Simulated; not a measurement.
# ZrTeSe monolayer, Janus: phonon inputs changed

Wanted: the effect of changed and faulty phonon settings on ZrTeSe monolayer, Janus.

Program: an electronic-structure code. Level of theory: DFT PBEsol, scalar-relativistic, plane waves, PAW. Results are calculated unless marked as measured.

## 1. Set-up

The cell holds 3 atoms: 1 Zr, 1 Se and 1 Te. Cell: a = 3.809 Å, b = 3.809 Å, c = 30.000 Å, α = 90.0°, β = 90.0°, γ = 120.0°. Vacuum lies along c.

## 2. Zone-centre response

The cell comes from relaxations at this level that are not shown. The zone centre comes first: it holds the modes that light can see, as far as symmetry allows. No field response is asked, since the mesh shows no gap.

File input.yaml:

```yaml
crystal:
  lattice:
    - [3.8085566949, 0.0, 0.0]
    - [-1.9042783474, 3.2983068495, 0.0]
    - [0.0, 0.0, 30.0]
  atoms:
    - { symbol: Zr, position: [0.0, 0.0, 0.3366972933] }
    - { symbol: Se, position: [0.3333333333, 0.6666666667, 0.3863271965] }
    - { symbol: Te, position: [0.6666666667, 0.3333333333, 0.273642177] }
  periodic: [true, true, false]
kpoints:
  mp_grid: { grid: [12, 12, 1] }
hamiltonian:
  xc: pbesol
scf:
  occupations: { method: methfessel_paxton, width: 0.15 }
output:
  eigenvalues: true
phonons:
  method: dfpt
```

On the command line:

```console
$ dft run input.yaml --threads 8 --pin off --max-ram 14336MiB --backend cpu --events-out ev --progress --plain --runs-dir out
```

Numbers of over 12 decimals in the logs are rounded to 6 here.

Log:

```text
Engine: dft, aarch64-unknown-linux-gnu
Pseudopotentials: kind: paw
Pseudopotential: Zr, paw, valence charge 12, recommended cutoff 420 eV (normal), Zr.paw
Pseudopotential: Se, paw, valence charge 16, recommended cutoff 420 eV (normal), Se.paw
Pseudopotential: Te, paw, valence charge 16, recommended cutoff 420 eV (normal), Te.paw
Functional definition: PBEsol
  exchange = pbesol_x
  correlation = pbesol_c
Crystal: 3 atoms, lattice volume = 376.854 Å³
Basis set: ecut = 420 eV, 7349 PW (Γ), exchange–correlation on 54×54×432 points (8 copies of the dense FFT grid, shifted against one another)
Bands: 27, of which v1, the nominal top of the filled ones, is band 22 counted from 1 (21 counted from 0)
Symmetry: 6 space group operations
k-points: 43 of 144 (irreducible under 2 space group operations, time reversal used)
Non-local potential: Zr, projectors of the file, l = 0: 3, l = 1: 2, l = 2: 2, l = 3: 2
Non-local potential: Se, projectors of the file, l = 0: 2, l = 1: 2, l = 2: 3, l = 3: 1
Non-local potential: Te, projectors of the file, l = 0: 2, l = 1: 2, l = 2: 2, l = 3: 2
PAW form: soft (Blöchl's): semilocal exchange-correlation on the pseudo side does not see the compensation charge
PAW frozen core: Zr, regenerated for the run's functional, and the local potential with it (the file was generated under x = pbe(κ = 0.804, μ = 0.219515), c = pbe(β = 0.066725))
PAW frozen core: Se, regenerated for the run's functional, and the local potential with it (the file was generated under x = pbe(κ = 0.804, μ = 0.219515), c = pbe(β = 0.066725))
PAW frozen core: Te, regenerated for the run's functional, and the local potential with it (the file was generated under x = pbe(κ = 0.804, μ = 0.219515), c = pbe(β = 0.066725))
PAW one-centre angular grid: Zr, 590 points (default); XC on 64 Gauss nodes
PAW one-centre angular grid: Se, 590 points (default); XC on 64 Gauss nodes
PAW one-centre angular grid: Te, 590 points (default); XC on 64 Gauss nodes
Initial density: superposition of atomic densities (neutral atoms: chi_scale 0, normalization atom), corrected by the library's trained network
Initial wavefunctions: pseudopotential atomic-orbital guess
Functional: x = pbesol(κ = 0.804, μ = 0.123457), c = pbesol(β = 0.046)
SCF iter   1: F=—  HF=-16457.615254 eV  |F-HF|=—  |Δ(HF+E_count)|=         —  Δρ=1.87e-3  dr2=1.08e-1  ethr=1.77e-3  ⟨swp⟩=11.1  Hψ=7162  notcnv=0
preconditioner: auto → LDOS  [metal: Δε(μ)=0.040 eV  Ē_g=7.425 eV  σ=0.150 eV  W_gap=0.22  n_scr=24 (ndim 8)  ℏωp=7.7 eV  f_vac=0.758  D(μ)=1.10/eV (n_scr^D=6)  β→1.0]
SCF iter   2: F=—  HF=-16457.614145 eV  |F-HF|=—  |Δ(HF+E_count)|=   1.11e-3  S|Δr|=    0.00e0  Δρ=1.38e-3  dr2=7.49e-2  ethr=2.46e-4  ⟨swp⟩=2.7  Hψ=2309  notcnv=0  defer=15
SCF iter   3: F=—  HF=-16457.606554 eV  |F-HF|=—  |Δ(HF+E_count)|=   7.59e-3  S|Δr|=    0.00e0  Δρ=3.51e-4  dr2=4.05e-3  ethr=1.70e-4  ⟨swp⟩=2.4  Hψ=1483  notcnv=0  defer=15
SCF iter   4: F=—  HF=-16457.606266 eV  |F-HF|=—  |Δ(HF+E_count)|=   2.89e-4  S|Δr|=    0.00e0  Δρ=1.12e-4  dr2=7.31e-5  ethr=9.21e-6  ⟨swp⟩=3.1  Hψ=1727  notcnv=0  defer=15
SCF iter   5: F=—  HF=-16457.606275 eV  |F-HF|=—  |Δ(HF+E_count)|=   8.90e-6  S|Δr|=    0.00e0  Δρ=3.40e-5  dr2=2.94e-6  ethr=1.66e-7  ⟨swp⟩=3.1  Hψ=2299  notcnv=0  defer=15
SCF iter   6: F=—  HF=-16457.606358 eV  |F-HF|=—  |Δ(HF+E_count)|=   8.35e-5  S|Δr|=    0.00e0  Δρ=9.94e-6  dr2=2.71e-7  ethr=6.68e-9  ⟨swp⟩=3.2  Hψ=2419  notcnv=0  defer=1
SCF iter   7: F=—  HF=-16457.606359 eV  |F-HF|=—  |Δ(HF+E_count)|=   9.10e-7  S|Δr|=    0.00e0  Δρ=2.55e-6  dr2=1.96e-8  ethr=6.16e-10  ⟨swp⟩=3.0  Hψ=2173  notcnv=0  defer=1
SCF iter   8: F=—  HF=-16457.606359 eV  |F-HF|=—  |Δ(HF+E_count)|=   1.04e-7  S|Δr|=    0.00e0  Δρ=7.30e-7  dr2=3.51e-9  ethr=4.45e-11  ⟨swp⟩=3.0  Hψ=2426  notcnv=0  defer=1
SCF iter   9: F=—  HF=-16457.606359 eV  |F-HF|=—  |Δ(HF+E_count)|=   1.21e-8  S|Δr|=    0.00e0  Δρ=2.20e-7  dr2=3.81e-10  ethr=7.98e-12  ⟨swp⟩=3.1  Hψ=2361  notcnv=0  defer=1
SCF iter  10: F=—  HF=-16457.606359 eV  |F-HF|=—  |Δ(HF+E_count)|=   1.99e-9  S|Δr|=    0.00e0  Δρ=8.00e-8  dr2=3.64e-11  ethr=1.00e-12  ⟨swp⟩=3.0  Hψ=2241  notcnv=0  defer=1
SCF iter  11: F=-16457.606359 eV  HF=-16457.606359 eV  |F-HF|=2.91e-11  |Δ(HF+E_count)|=  5.60e-10  S|Δr|=    0.00e0  Δρ=1.56e-8  dr2=1.37e-12  ethr=1.00e-12  ⟨swp⟩=15.3  Hψ=7933  notcnv=0
SCF 1 converged in 11 iterations: F = -16457.606359 eV  dr2 = 1.37e-12
  greatest PAW one-centre occupation: 1.000 electrons in one spin orbital (limit 2), on the Se atom at site 1 (counted from 0), in its partial waves of l = 2
DFPT response loops at Γ: preconditioner auto → none (partly filled bands, converged f_vac=0.758); β = 0.50; Broyden in place of MSR1
SCF converged after 11 iterations
Stability not checked: this state was not tested for a lower state beside it, because cold or Methfessel-Paxton smearing, or corrected tetrahedra, fill the levels in a way that the test cannot read (fill_not_monotonic; see scf.lower_state_search)
Free energy (F): -16457.606359 eV
Harris-Foulkes:  -16457.606359 eV  (|F-HF|=2.91e-11)
Internal energy: -16457.603043 eV  (E = F + TS)
E sigma→0 (E₀):  -16457.605530 eV
Entropy (-TS):   -0.003316 eV (-1.105 meV/atom)
Fermi energy:    -4.945669 eV
--- Per-component energies (eV) ---
  E_band       = -1398.322412
  E_kinetic    = 633.100496
  E_local      = -84455.849400  (includes V_loc(G=0)·N_el)
  E_nonlocal   = -820.145127
  E_hartree    = 41940.669047
  E_xc         = -387.880149
  E_vxc        = -393.457191  (∫ρ·V_xc dr)
  E_paw        = -9352.200038  (= ΣΔE_a)
  E_vpaw       = -243.308743  (= ΣTr[D̂ρ^β])
  E_aug_tail   = -0.000728  (compensation charges beyond the density's cutoff)
  E_ewald      = 35983.153869
  E_core_change = 1.548986  (= ΣΔE_core)
  E_smearing   = -0.003316  (= −TS)
  E_closure    = -0.000000  (closes the sum)
  Σ components = -16457.606359   (vs F -16457.606359, Δ=0.00e0)
--- Band table (eV; the first three rows and the last of 43) ---
  k-point 0: bands = [... 18 lower, -7.6725, -6.6452, -4.5466, -4.5466, -4.2109, -4.2109, -3.7938, -1.0421, ... 1 higher]
  k-point 1: bands = [... 18 lower, -7.6492, -6.4449, -5.3279, -4.9660, -4.1135, -3.7797, -3.5295, -1.3522, ... 1 higher]
  k-point 2: bands = [... 18 lower, -7.6014, -6.5827, -6.0960, -5.4149, -4.2831, -3.3157, -3.2359, -1.7878, ... 1 higher]
  k-point 42: bands = [... 18 lower, -8.0616, -7.6722, -7.3697, -6.7460, -3.8057, -3.3208, -2.4962, -1.6714, ... 1 higher]
--- Phonons (Γ-DFPT): 6 representative perturbations + reference, on 43 of 144 k-points (Σ response iterations 28) ---
  k mesh reduced under 2 symmetry operations, with k and −k counted as one. Each operation leaves every solved perturbation unchanged. A smaller set is not used because it would not reduce the number of displacements times k-points to solve
  ASR residual: 5.306e-5 → 0.000e0 eV/Å²; symmetrization residual: 5.548e-5 eV/Å²
  ASR residual per site (eV/Å²): 5.31e-5 2.16e-5 3.64e-5
  Γ frequencies (cm⁻¹): 0.00 0.00 0.00 97.35 97.35 150.43 150.43 153.96 247.20
  non-analytic LO–TO correction: not included (Born effective charges unavailable; polar crystals: no LO–TO splitting at Γ)
```

It took 99 s on 8 threads of Arm Neoverse N1, shared host; peak memory 2.2 GiB.

In the SCF lines HF is the Harris–Foulkes energy and dr2 the Hartree energy of the density residual, in eV; the loop may stop once dr2 is under the threshold and the program's other checks hold. Hψ counts applications of the Hamiltonian.

This step gave:

```yaml
gap_on_the_k_mesh: 0 eV
sum_rule_residual_before_enforcement: 5.31e-5 eV/Å²
point_group: 3m
area_per_atom: 4.187 Å²
highest_optical_mode_at_the_zone_centre_no_lo_to_term: 247.2 cm⁻¹
lowest_optical_zone_centre_mode: 97.35 cm⁻¹
```

Patterns of degenerate modes are one choice out of their space. The modes at Γ (shares of kinetic energy by element, %):

```csv
mode,frequency (cm⁻¹),symmetry,Zr %,Se %,Te %
1,0.0,acoustic,31,27,43
2,0.0,acoustic,31,27,43
3,0.0,acoustic,31,27,43
4,97.3,E,31,13,56
5,97.3,E,31,13,56
6,150.4,E,39,61,1
7,150.4,E,39,61,1
8,154.0,A1,3,48,49
9,247.2,A1,66,25,9
```

Displacements in mode 4 (97.3 cm⁻¹), the largest set to 1:
```
Zr1  0.00 -0.88  0.00
Se2  0.00 -0.60  0.00
Te3  0.00  1.00  0.00
```

Displacements in mode 8 (154.0 cm⁻¹), the largest set to 1:
```
Zr1  0.00  0.00 -0.24
Se2  0.00  0.00 -1.00
Te3  0.00  0.00  0.79
```

Before it was imposed, the acoustic sum rule was missed by 5.3e-5 eV/Å². Small misses are needed for a sound result but don't prove that mesh and cutoff are converged. The lowest optical mode is real, 97.3 cm⁻¹.

## 3. Response at finite wavevector

Stability and thermal properties need the whole zone. Linear response on a 3×3×1 q mesh gives force constants as far as a supercell of that size would.

Edit input.yaml of step 2 so:

```diff
@@ -20 +20,10 @@
   method: dfpt
+  qmesh: [3, 3, 1]
+  temperatures: { t_max: 1000, t_step: 50 }
+  qpath:
+    path:
+      - [0.0, 0.0, 0.0]
+      - [0.5, 0.0, 0.0]
+      - [0.33333333, 0.33333333, 0.0]
+      - [0.0, 0.0, 0.0]
+    npoints: 10
```

Log:

```text
[...]
Crystal: 3 atoms, lattice volume = 376.854 Å³
Basis set: ecut = 420 eV, 7349 PW (Γ), exchange–correlation on 54×54×432 points (8 copies of the dense FFT grid, shifted against one another)
Bands: 27, of which v1, the nominal top of the filled ones, is band 22 counted from 1 (21 counted from 0)
Symmetry: 6 space group operations
k-points: 19 of 144 (time reversal used)
[...]
SCF iter   1: F=—  HF=-16457.615141 eV  |F-HF|=—  |Δ(HF+E_count)|=         —  Δρ=1.88e-3  dr2=1.08e-1  ethr=1.77e-3  ⟨swp⟩=11.0  Hψ=3138  notcnv=0
[...]
SCF iter  11: F=-16457.606359 eV  HF=-16457.606359 eV  |F-HF|=5.46e-11  |Δ(HF+E_count)|=  5.53e-10  S|Δr|=    0.00e0  Δρ=1.45e-8  dr2=1.20e-12  ethr=1.00e-12  ⟨swp⟩=15.4  Hψ=3459  notcnv=0
SCF 1 converged in 11 iterations: F = -16457.606359 eV  dr2 = 1.20e-12
[...]
phonons: the bands overlap, so this run is a metal and interpolates without the dipole-dipole term. If the crystal is really an insulator or semiconductor, its LO-TO splitting is missing
NSCF: frozen V_eff on 19 k-points
[...]
DFPT response loops at q = (0, 0, 0) (fractional): preconditioner auto → none (partly filled bands, converged f_vac=0.758); β = 0.50; Broyden in place of MSR1
[...]
SCF converged after 11 iterations
[...]
Free energy (F): -16457.606359 eV
[...]
Internal energy: -16457.603043 eV  (E = F + TS)
E sigma→0 (E₀):  -16457.605530 eV
Entropy (-TS):   -0.003316 eV (-1.105 meV/atom)
Fermi energy:    -4.945669 eV
[...]
--- Band table (eV; the first three rows and the last of 19) ---
  k-point 0: bands = [... 18 lower, -7.6725, -6.6452, -4.5466, -4.5466, -4.2109, -4.2109, -3.7938, -1.0421, ... 1 higher]
  k-point 1: bands = [... 18 lower, -7.6492, -6.4449, -5.3280, -4.9660, -4.1135, -3.7797, -3.5295, -1.3522, ... 1 higher]
  k-point 2: bands = [... 18 lower, -7.6014, -6.5827, -6.0960, -5.4149, -4.2831, -3.3157, -3.2359, -1.7878, ... 1 higher]
  k-point 18: bands = [... 18 lower, -8.6311, -7.5075, -7.4698, -7.1723, -3.3728, -3.1383, -3.0564, -1.2967, ... 1 higher]
--- Phonons (Γ-DFPT): 6 representative perturbations + reference (Σ response iterations 28) ---
  ASR residual: 8.375e-5 → 0.000e0 eV/Å²; symmetrization residual: 4.575e-5 eV/Å²
  ASR residual per site (eV/Å²): 6.40e-5 3.92e-5 8.37e-5
  Γ frequencies (cm⁻¹): 0.00 0.00 0.00 97.34 97.34 150.43 150.43 153.96 247.20
--- Phonons (arbitrary-q DFPT): 3 irreducible q on the 3×3×1 mesh ---
  q = [0.0000, 0.0000, 0.0000] (star 1, of the zone-centre solve; hermiticity 6.62e-6, symmetrization 6.82e-11): -0.00 -0.00 0.00 97.34 97.34 150.43 150.43 153.96 247.20
  q = [0.0000, 0.3333, 0.0000] (star 6, 9 solved perturbations on 78 of 144 k-point pairs; hermiticity 1.26e-5, symmetrization 1.86e-9): 47.98 68.29 89.72 101.40 134.59 146.37 155.43 191.30 230.01
  q = [0.3333, 0.3333, 0.0000] (star 2, 6 solved perturbations in 327 linear systems a pass and spin channel, the states on 78 of 144 k-point pairs; hermiticity 2.98e-6, symmetrization 1.82e-7): 63.38 98.80 107.87 127.99 136.99 147.76 183.68 199.43 219.10
  sum rule: each row above includes the acoustic sum rule's correction from the zone centre's row sums; it moved no ω² by more than (0.44 cm⁻¹)²
  mesh force constants: q→R imaginary residual 0.00e0; ASR residual 8.375e-5 → 0.000e0 eV/Å²; symmetrization residual 7.105e-15 eV/Å²
  interpolated dispersion: 31 rows × 9 modes
  density of states and harmonic sums: on the 21×21×1 q-mesh, interpolated from the force constants of a 3×3×1 supercell (no non-analytic term)
  largest difference from the sums on the solved wave vectors: F 9.89e-2 eV, S 1.25e-4 and C_V 2.58e-5 eV/K
  zero-point energy: 0.072309 eV/cell   skipped modes (ω ≤ 0): 5, of them read as no rigid motion or as one in doubt: 2 (2.721e-2 modes/cell left out, lowest -5.23 cm⁻¹)   left out of the sums: 3.78e-3 of the cell's modes: C_V's classical limit lies that fraction below 3 k_B per atom; for a crystal, a wire or a layer, F and S can be off by more, and a phonons.interpolated_qmesh denser along its periods is the remedy for the sampling
```

Elapsed: 6.7 min, on 8 threads; peak memory 2.8 GiB; 52 min of CPU time.

This step gave:

```
sum-rule residual before enforcement                    : 8.37e-5 eV/Å²
lowest frequency on the path                            : -5.204 cm⁻¹
highest frequency on the path or at a solved wavevector : 247.2 cm⁻¹
lowest optical zone-centre mode                         : 97.34 cm⁻¹
lowest mode on the q mesh (acoustic modes at Γ apart)   : 47.98 cm⁻¹
```

Frequencies (cm⁻¹) solved at each irreducible wavevector; negative means imaginary. Frequencies by wavevector, by row:

```csv
q in reciprocal lattice units,star,mode 1,mode 2,mode 3,mode 4,mode 5,mode 6,mode 7,mode 8,mode 9
0 0 0,1,0,0,0,97.3,97.3,150.4,150.4,154,247.2
0 0.3333 0,6,48,68.3,89.7,101.4,134.6,146.4,155.4,191.3,230
0.3333 0.3333 0,2,63.4,98.8,107.9,128,137,147.8,183.7,199.4,219.1
```

Symmetry leaves 3 wavevectors to solve. The lowest mode among them, the acoustic zeros apart, lies at q = (0, 0.333, 0) and is real, 48.0 cm⁻¹. Between them the interpolated path dips to 5i cm⁻¹.

## 4. Test: Anderson mixing at beta 1.5

The change under test: Anderson mixing at beta 1.5. Strong mixing can keep the SCF from settling. Against the base run the input also has no q mesh and a cap on SCF iterations.

input.yaml, the sections that differ from step 3:

```yaml
scf:
  occupations: { method: methfessel_paxton, width: 0.15 }
  max_iter: 50
  mixing: { algorithm: anderson, beta: 1.5, ndim: 1, preconditioner: none }
phonons:
  method: dfpt
# crystal, kpoints, hamiltonian, output: as in step 3
```

Log:

```text
Error: invalid value for `scf.mixing.beta`: must be finite and in (0, 1]; got 1.5
```

It took 0.02 s on 8 threads; peak memory 0.08 GiB.

The input was rejected at the start.

The program's message: “Error: invalid value for `scf.mixing.beta`: must be finite and in (0, 1]; got 1.5”

The fault put into the input: mixing far too strong.

(Continued in part 2 of 2.)

[Logs are printed without paths, hosts, clocks, repeated set-up lines and the standing remarks that a program may print on its own settings, such as how far it seeks lower states.]

[Hosts, paths, dates, database ids (printed as entryN), source tags and the programs' standing remarks are cut or masked in the printed files.]
